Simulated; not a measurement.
# Photoemission of OH on graphene in every 14 sites, part 4 of 5

Aim: core-level components, unfolded bands and work function of OH on graphene in every 14 sites.

DFT, PBE, plane-wave PAW, default files, scalar-relativistic.

So far, work function, upper face (eV): step 2 (the plain sheet) 4.25; step 3 (relaxation) 4.91.

In doubt: the core-hole state may not be the lowest (step 5), which bears on core levels.

## (4) Bands, DOS and potential (continued)

The intensity has structure finer than the step of the table below, so its rows give means over 1 eV, whole bins alone (the curve runs from -23.0 to 1.43 eV). Peaks (eV: height): O K -4.0: 43.5, -2.2: 99.6; O K, E along x -4.0: 61.3, -2.2: 71.5; O K, E along y -2.2: 220; O K, E along z -8.3: 42.7, -4.1: 32.6, -0.2: 22.2; C K -6.0: 100.0, -0.2: 30.9.

Shapes are the site's partial DOS without matrix elements, which overweights lines from ligand s bands. Intensity against emission energy less the core level's binding energy, zero at the Fermi level; means over each step; 7 of 8 lines; values in % of the unpolarised maximum:

| emission energy less the core level's binding energy (eV) | O K | O K, E along x | O K, E along y | O K, E along z | C K | C K, E along x | C K, E along y |
| --- | --- | --- | --- | --- | --- | --- | --- |
| -22 | 0.816 | 1.12 | 0.389 | 0.940 | 1.64 | 1.73 | 1.73 |
| -21 | 1.41 | 1.96 | 0.653 | 1.61 | 2.64 | 2.67 | 2.67 |
| -20 | 0.914 | 1.23 | 0.438 | 1.07 | 2.93 | 3.56 | 3.56 |
| -19 | 0.649 | 0.813 | 0.325 | 0.808 | 4.96 | 6.79 | 6.78 |
| -18 | 0.724 | 0.805 | 0.342 | 1.02 | 8.94 | 12.7 | 12.7 |
| -17 | 0.914 | 0.876 | 0.390 | 1.48 | 12.9 | 18.6 | 18.6 |
| -16 | 1.16 | 0.963 | 0.448 | 2.06 | 16.0 | 23.3 | 23.2 |
| -15 | 1.54 | 1.14 | 0.541 | 2.93 | 18.5 | 27.1 | 27.1 |
| -14 | 1.95 | 1.38 | 0.664 | 3.80 | 19.8 | 29.1 | 29.0 |
| -13 | 2.26 | 1.69 | 0.837 | 4.25 | 21.8 | 32.2 | 31.9 |
| -12 | 3.14 | 2.48 | 1.22 | 5.73 | 28.8 | 42.3 | 42.4 |
| -11 | 4.50 | 3.79 | 1.75 | 7.96 | 29.5 | 42.8 | 43.0 |
| -10 | 7.66 | 7.22 | 3.10 | 12.7 | 34.5 | 49.4 | 49.6 |
| -9 | 16.9 | 17.2 | 6.68 | 26.7 | 43.4 | 59.2 | 59.5 |
| -8 | 24.6 | 25.5 | 10.3 | 37.9 | 54.6 | 69.3 | 70.1 |
| -7 | 19.7 | 21.5 | 12.0 | 25.5 | 79.0 | 89.2 | 89.2 |
| -6 | 21.0 | 25.1 | 15.3 | 22.6 | 97.7 | 103 | 103 |
| -5 | 33.6 | 49.4 | 25.3 | 26.2 | 83.6 | 77.7 | 77.9 |
| -4 | 40.5 | 56.8 | 35.0 | 29.9 | 73.9 | 57.6 | 58.3 |
| -3 | 35.4 | 35.0 | 54.8 | 16.6 | 63.8 | 38.5 | 33.8 |
| -2 | 72.9 | 52.6 | 159 | 6.92 | 51.9 | 14.1 | 17.4 |
| -1 | 11.4 | 7.80 | 19.0 | 7.39 | 25.5 | 3.46 | 3.50 |
| 0 | 6.91 | 2.98 | 5.02 | 12.3 | 16.7 | 2.14 | 2.11 |

Window up to 6.3 eV. Shell moments, by row:

| element | shell | occupied states an atom | centre of occupied part (eV) | rms width of occupied part (eV) | centre up to the window's top (eV) | rms width up to the window's top (eV) |
| --- | --- | --- | --- | --- | --- | --- |
| H | 1s | 0.593 | -13.18 | 6.642 | -3.328 | 9.936 |
| O | 2s | 1.691 | -17.73 | 5.888 | -16.08 | 8.113 |
| O | 2p | 4.843 | -5.038 | 3.48 | -4.388 | 4.088 |
| C | 2s | 0.9127 | -14.27 | 3.793 | -14.14 | 4.085 |
| C | 2p | 3.029 | -7.246 | 4.268 | -5.384 | 5.616 |

Shapes are the site's partial DOS without matrix elements, which overweights lines from ligand s bands. Emission peaks, by row:

| line | energy (eV) | height (%) |
| --- | --- | --- |
| O K | -8.3 | 27.23 |
| O K | -6.65 | 20.49 |
| O K | -4 | 43.53 |
| O K | -2.15 | 100 |
| O K | -0.2 | 11.38 |
| O K, E along x | -8.25 | 28.23 |
| O K, E along x | -6.7 | 22.91 |
| O K, E along x | -4.65 | 60.27 |
| O K, E along x | -4 | 61.4 |
| O K, E along x | -2.15 | 71.7 |
| O K, E along x | -0.25 | 4.256 |
| O K, E along y | -3.9 | 37.51 |
| O K, E along y | -2.15 | 220.9 |
| O K, E along z | -8.3 | 42.74 |
| O K, E along z | -6.65 | 24.77 |
| O K, E along z | -4.1 | 32.66 |
| O K, E along z | -1.25 | 8.004 |
| O K, E along z | -0.2 | 22.43 |
| C K | -11.7 | 29.8 |
| C K | -6 | 100 |
| C K | -3.15 | 68.08 |
| C K | -2.45 | 60.17 |
| C K | -1.35 | 41.3 |
| C K | -0.15 | 31.12 |
| C K, E along x | -14.1 | 29.44 |
| C K, E along x | -11.75 | 43.64 |
| C K, E along x | -6.1 | 108.7 |
| C K, E along y | -14.1 | 29.31 |
| C K, E along y | -11.75 | 43.85 |
| C K, E along y | -6.1 | 107.6 |
| C K, E along z | -6.5 | 85.29 |
| C K, E along z | -4.15 | 112.4 |
| C K, E along z | -3.1 | 128.4 |
| C K, E along z | -2.05 | 131.6 |
| C K, E along z | -1.3 | 115 |
| C K, E along z | -0.15 | 85.75 |

Recipe: projected DOS times atomic cross section and asymmetry factor (linear light, 0° from the polarisation), occupied states only, Fermi edge at 77 K, a Lorentzian width of 0.05 eV growing by 0.08 eV per eV of binding energy, and a resolution of 0.6 eV. Each atom is damped by exp[−depth/(λ cos θ)], θ = 75° from the normal, λ from the universal curve. Curves are cut 10 eV under the photon energy, above any shell that the free atom's threshold puts out of reach, or at the lower edge of the window: 11.2 eV at 21.2 eV, 23 eV at 60 eV, 23 eV at 100 eV, 23 eV at 1486.7 eV and 23 eV at 8047.8 eV. Matrix elements of the solid and inelastic losses aren't modelled, nor non-dipole terms, which matter above 3 keV.

How the area divides among the shells (%):

| shell | 21.2 eV | 60 eV | 100 eV | 1486.7 eV | 8047.8 eV |
| --- | --- | --- | --- | --- | --- |
| O 2s | 0.0 | 9.1 | 15.2 | 33.7 | 35.9 |
| O 2p | 17.2 | 47.8 | 40.4 | 3.3 | 0.5 |
| C 2s | 1.7 | 12.3 | 20.1 | 60.2 | 63.2 |
| C 2p | 79.6 | 29.8 | 23.9 | 2.8 | 0.4 |

States with weight above 0.08 nearest the zero at K of the zone, within the window kept, -10.0 to 4.8 eV (levels that the program groups as degenerate share a row):

| E (eV) | weight, total | spin |
| --- | --- | --- |
| -8.27 | 0.14 | down |
| -3.85 | 0.08 | down |
| -2.05 | 0.10 | up |
| -1.98 | 0.09 | down |
| -1.31 | 0.26 | up |
| -1.16 | 0.32 | down |
| 0.28 | 0.93 | up |
| 0.57 | 0.93 | down |
| 1.28 | 0.58 | up |
| 1.36 | 0.53 | down |

States with weight above 0.08 nearest the zero at Γ of the zone, within the window kept, -10.0 to 4.8 eV (levels that the program groups as degenerate share a row):

| E (eV) | weight, total | spin |
| --- | --- | --- |
| -4.02 | 0.18 | up |
| -3.92 | 0.20 | down |
| -2.62 | 0.59 | up |
| -2.57 | 0.58 | down |
| -2.53 | 0.84 | up |
| -2.49 | 0.82 | down |
| -1.97 | 0.29 | up |
| -1.91 | 0.28 | down |
| 3.56 | 0.90 | up |
| 3.58 | 0.91 | down |

States with weight above 0.08 nearest the zero at M of the zone, within the window kept, -10.0 to 4.8 eV (levels that the program groups as degenerate share a row):

| E (eV) | weight, total | spin |
| --- | --- | --- |
| -3.33 | 0.16 | up |
| -3.24 | 0.17 | down |
| -2.35 | 0.12 | up |
| -2.29 | 0.12 | down |
| -1.75 | 0.65 | up |
| -1.63 | 0.64 | down |
| -0.11 | 0.17 | up |
| 0.19 | 0.18 | down |
| 2.04 | 0.62 | up |
| 2.17 | 0.63 | down |

The largest force component on a free atom is 0.055 eV/Å, a little over the usual target of 0.03 eV/Å. At the Fermi level the DOS is 2.75 states/eV a cell, and on the broadened curves C 2p holds 90 % of the total there.

## (5) Core holes

XPS shifts tell sites apart. Each chosen atom gets a core hole in a self-consistent pass of its own.

input.yaml

```yaml
crystal:
  lattice:
    - [6.1675, 2.1364846711, 0.0]
    - [-4.934, 4.2729693423, 0.0]
    - [0.0, 0.0, 16.5826540251]
  atoms:
    - { symbol: H, position: [0.4673922013, 0.6872408302, 0.5601522126], spin: 0.3 }
    - { symbol: O_h, position: [0.3151954926, 0.6598868079, 0.5401503396], spin: 0.3 }
    - { symbol: C_h, position: [0.3286739263, 0.6628847636, 0.4494928274], spin: 0.3 }
    - { symbol: C, position: [0.2340254286, 0.0442653981, 0.4222281009] }
    - { symbol: C, position: [0.8054291432, 0.7581891402, 0.421896963] }
    - { symbol: C, position: [0.6135645005, 0.5193721749, 0.4212648323], spin: 0.3 }
    - { symbol: C, position: [0.4727355896, 0.0913651007, 0.421560639], spin: 0.3 }
    - { symbol: C, position: [0.1878221836, 0.2343216747, 0.4227311539], spin: 0.3 }
    - { symbol: C, position: [0.5220736033, 0.904750014, 0.4264407865], spin: 0.3 }
    - { symbol: C, position: [0.9479467292, 0.1868008478, 0.4222963955] }
    - { symbol: C, position: [0.0417432154, 0.8041451725, 0.4225748894], spin: 0.3 }
    - { symbol: C_h, position: [0.3773602541, 0.4698073702, 0.4263187932], spin: 0.3 }
    - { symbol: C, position: [0.9009577626, 0.3786103908, 0.4214738606], spin: 0.3 }
    - { symbol: C_h, position: [0.6623683312, 0.3296522587, 0.4186061452] }
    - { symbol: C_h, position: [0.7576634963, 0.9505740938, 0.4226212144], spin: 0.3 }
    - { symbol: C, position: [0.0870068461, 0.6144305639, 0.4261688486], spin: 0.3 }
magnetization:
  spin_polarized: true
kpoints:
  mp_grid: { grid: [12, 12, 1] }
scf:
  occupations: { method: fermi_dirac, width: 0.03 }
  n_extra_bands: 13
hamiltonian:
  xc: pbe
  pseudopotentials: { kind: paw }
output:
  forces: true
  write_potential: true
  volumetric_format: []
  core_levels: { shells: { C_h: "1s", O_h: "1s" }, counted_from: fermi_level }
efield:
  axis: 3
  dipole_correction: true
```

On the command line:

```console
$ dft run input.yaml --threads 8 --pin off --max-ram 12288MiB --backend cpu --events-out ev --progress --plain --runs-dir out
```

Numbers of over 12 decimals in the logs are rounded to 6 here.

Output:

```text
[...]
Crystal: 16 atoms, lattice volume = 611.816 Å³
Basis set: ecut = 420 eV, 11875 PW (Γ), exchange–correlation on 90×90×240 points (8 copies of the dense FFT grid, shifted against one another)
Bands: 45, of which v1, the nominal top of the filled ones, is band 32 counted from 1 (31 counted from 0)
Symmetry: 1 space group operations
k-points: 74 of 144 (time reversal used)
[...]
Starting moments: Σ|m| = 3.6 μB on 12 of 16 sites
[...]
SCF iter   1: F=—  HF=-4101.938574 eV  |F-HF|=—  |Δ(HF+E_count)|=         —  Δρ=3.65e-2 (↑2.82e-2 ↓3.65e-2)  dr2=2.14e1  dr2_m=4.19e-1  M=0.629 μB ∫|m|=0.723 μB  β_m=0.30  ethr=3.10e-3  p=0.000 e·Å  D=1.30e-7 V/Å  ΔV_dip=-0.00 eV  dr2_dipole=5.04e-3  V_vac-E_F(+/−)=8.47/8.47 eV  ⟨swp⟩=15.6  Hψ=51912  notcnv=0  defer=93
[...]
SCF iter  17: F=-4094.040246 eV  HF=-4094.040246 eV  |F-HF|=7.44e-9  |Δ(HF+E_count)|=   6.37e-8  Δρ=1.64e-7 (↑1.64e-7 ↓1.55e-7)  dr2=3.71e-10  dr2_m=7.07e-11  M=0.570 μB ∫|m|=0.837 μB  ethr=7.58e-12  p=-0.055 e·Å  D=-1.63e-2 V/Å  ΔV_dip=0.27 eV  dr2_dipole=2.13e-11  V_vac-E_F(+/−)=4.90/4.63 eV  ⟨swp⟩=12.0  Hψ=43793  notcnv=0
SCF 1 converged in 17 iterations: F = -4094.040246 eV  dr2 = 3.71e-10
[...]
── core hole 1/5: 1s of O_h 1 ──
── 1s of O_h 1: 530.133 eV over the cell without the hole, in 14 iterations ──
── core hole 2/5: 1s of C_h 2 ──
── 1s of C_h 2: 284.767 eV over the cell without the hole, in 14 iterations ──
── core hole 3/5: 1s of C_h 11 ──
── 1s of C_h 11: 282.401 eV over the cell without the hole, in 14 iterations ──
── core hole 4/5: 1s of C_h 13 ──
── 1s of C_h 13: 283.000 eV over the cell without the hole, in 13 iterations ──
── core hole 5/5: 1s of C_h 14 ──
── 1s of C_h 14: 283.086 eV over the cell without the hole, in 14 iterations ──
SCF converged after 17 iterations
Magnetization: 0.5702 μB (31.7851 up, 31.2149 down)
Absolute magnetization: 0.8375 μB (∫|ρ↑−ρ↓|, with the PAW one-centre terms)
[...]
Per-site moments (μB) at R_I (Å): [(0.000253467, 0.402345), (0.020992, 0.402345), (-0.00637503, 0.617003), (0.037162, 0.583944), (0.037963, 0.584318), (-0.010712, 0.581877), (-0.010700, 0.581340), (-0.012606, 0.582631), (0.045599, 0.581340), (0.038182, 0.584083), (-0.012525, 0.581904), (0.046522, 0.581877), (-0.010823, 0.580549), (0.00952833, 0.587481), (-0.012331, 0.583086), (0.046350, 0.580549)]
Free energy (F): -4094.040246 eV
[...]
Internal energy: -4094.032675 eV  (E = F + TS)
E sigma→0 (E₀):  -4094.036461 eV
Entropy (-TS):   -0.007572 eV (-0.473 meV/atom)
Fermi energy:    -2.289045 eV
Dipole field:    D = -0.016343 V/Å  (p = -0.055258 e·Å, saw-weighted, corrected)
Work function:   Φ+ = 4.8991 eV   Φ− = 4.6280 eV
[...]
--- Forces (eV/Å), atoms counted from 1 ---
  atom   1  H      -0.00040443     0.00310499    -0.01027166
  atom   2  O_h    -0.00390891    -0.00097533    -0.02533389
  atom   3  C_h    -0.00461609     0.00312721    -0.00624905
  atom   4  C       0.03565817    -0.00642475     0.00097217
  atom   5  C      -0.02565620    -0.02795932     0.00193630
  atom   6  C       0.02033675     0.01577480     0.00181590
  atom   7  C      -0.02785223     0.00314186     0.00244250
  atom   8  C      -0.01841199    -0.01411772     0.00075020
  atom   9  C       0.01999982     0.04930109     0.01192149
  atom  10  C      -0.01214778     0.04317475    -0.00053121
  atom  11  C       0.00413664     0.02219638    -0.00051485
  atom  12  C_h     0.04163373    -0.04136937     0.01273721
  atom  13  C       0.01246157    -0.02932303     0.00024734
  atom  14  C_h    -0.00087687     0.00170912    -0.00182513
  atom  15  C_h     0.01414598    -0.01401585    -0.00030034
  atom  16  C      -0.05450474    -0.00734855     0.01219243
  max |Σ_I F_I| component: 1.06e-5 eV/Å
--- Band table (eV; the first three rows and the last of 148) ---
  k-point 0 ↑: bands = [... 28 lower, -4.9072, -4.8164, -4.2545, -2.8480, 1.2693, 1.8583, 1.8802, 1.9562, ... 9 higher]
  k-point 1 ↑: bands = [... 28 lower, -4.9512, -4.8414, -4.2820, -2.8057, 1.2726, 1.3087, 1.5437, 1.9057, ... 9 higher]
  k-point 2 ↑: bands = [... 28 lower, -4.9036, -4.7552, -4.3423, -2.6956, 0.6724, 1.0948, 1.4027, 1.7716, ... 9 higher]
  k-point 73 ↓: bands = [... 28 lower, -4.5808, -3.9209, -3.4172, -2.0964, -0.4074, -0.1154, 1.2505, 2.2345, ... 9 higher]
--- Core levels from the Fermi level (as output.core_levels.counted_from types it; a hole's nearest image at 6.5 Å) ---
  atom         alike  shell      binding/eV   shift/eV difference/eV images/eV   SCF
  O_h 1            1     1s         530.133     +0.000       530.133         –    14
  C_h 2            1     1s         284.767     +0.000       284.767         –    14
  C_h 11           1     1s         282.401     -2.366       282.401         –    14
  C_h 13           1     1s         283.000     -1.767       283.000         –    13
  C_h 14           1     1s         283.086     -1.681       283.086         –    14
  the dataset of O_h with a 1s hole: scattering error 0.001 eV (0.001 eV in the local channel); free atom: scalar-relativistic, large and small components
  the dataset of C_h with a 1s hole: scattering error 0.003 eV (0.001 eV in the local channel); free atom: scalar-relativistic, large and small components
  O_h 1 1s: seeded_moment_not_kept, stability_check_not_made
  C_h 2 1s: seeded_moment_not_kept, stability_check_not_made
  C_h 11 1s: seeded_moment_not_kept, stability_check_not_made
  C_h 13 1s: seeded_moment_not_kept, stability_check_not_made
  C_h 14 1s: seeded_moment_not_kept, stability_check_not_made
```

It took 20 min on 8 threads of Arm Neoverse N1, shared host; peak memory 3.6 GiB; 2.6 h of CPU time.

Each level is the free energy with the hole less that without it. The electron goes to the Fermi level, so the difference is a binding energy from E_F. The hole's nearest image is 6.5 Å away.

| atom | region | shell | level (eV) | shift (eV) | potential at nucleus, shift (V) | j lines (eV) | doubts |
| --- | --- | --- | --- | --- | --- | --- | --- |
| O2 | 1.0 Å from H1 | 1s | 530.13 | - | +0.00 | - | seeded moment not kept, stability check not made |
| C3 | 2.0 Å from H1 | 1s | 284.77 | +1.68 | +1.56 | - | seeded moment not kept, stability check not made |
| C12 | 2.5 Å from H1 | 1s | 282.40 | -0.68 | -0.09 | - | seeded moment not kept, stability check not made |
| C14 | 3.9 Å from H1 | 1s | 283.00 | -0.09 | -0.01 | - | seeded moment not kept, stability check not made |
| C15 | 2.9 Å from H1 | 1s | 283.09 | +0.00 | +0.00 | - | seeded moment not kept, stability check not made |

Shifts count from the last listed atom of each element. A higher potential at the nucleus binds core electrons more tightly, so that column is a rough initial-state shift.

The C 1s lines of the listed atoms alone (other atoms of the cell aren't counted), as Gaussians 0.5 eV wide, no depth weighting. The intensity by C 1s level; read off at these points:

| C 1s level (eV) | intensity (%) |
| --- | --- |
| 281.40 | 7.8e-4 |
| 281.60 | 0.0418 |
| 281.80 | 0.928 |
| 282.00 | 8.55 |
| 282.20 | 32.5 |
| 282.40 | 51.9 |
| 282.60 | 45.1 |
| 282.80 | 61.9 |
| 283.00 | 98.4 |
| 283.03 | 99.9 |
| 283.20 | 76.5 |
| 283.40 | 25.6 |
| 283.60 | 3.65 |
| 283.80 | 0.222 |
| 284.00 | 0.0807 |
| 284.20 | 1.44 |
| 284.40 | 11.4 |
| 284.60 | 37.3 |
| 284.76 | 50.7 |
| 284.80 | 50.1 |
| 285.00 | 27.8 |
| 285.20 | 6.35 |
| 285.40 | 0.600 |
| 285.60 | 0.0233 |
| 285.80 | 3.7e-4 |

The cell carries a net spin moment of 0.57 μB and an absolute one of 0.84 μB.

[end of part 4 of 5]

[Logs are printed without paths, hosts, clocks, repeated set-up lines and the standing remarks that a program may print on its own settings, such as how far it seeks lower states.]

[Hosts, paths, dates, database ids (printed as entryN), source tags and the programs' standing remarks are cut or masked in the printed files.]

[Maps of the electrostatic potential energy from the program leave out the sawtooth potential of an applied field or a dipole correction, so their vacuum need not be flat; work functions include it.]
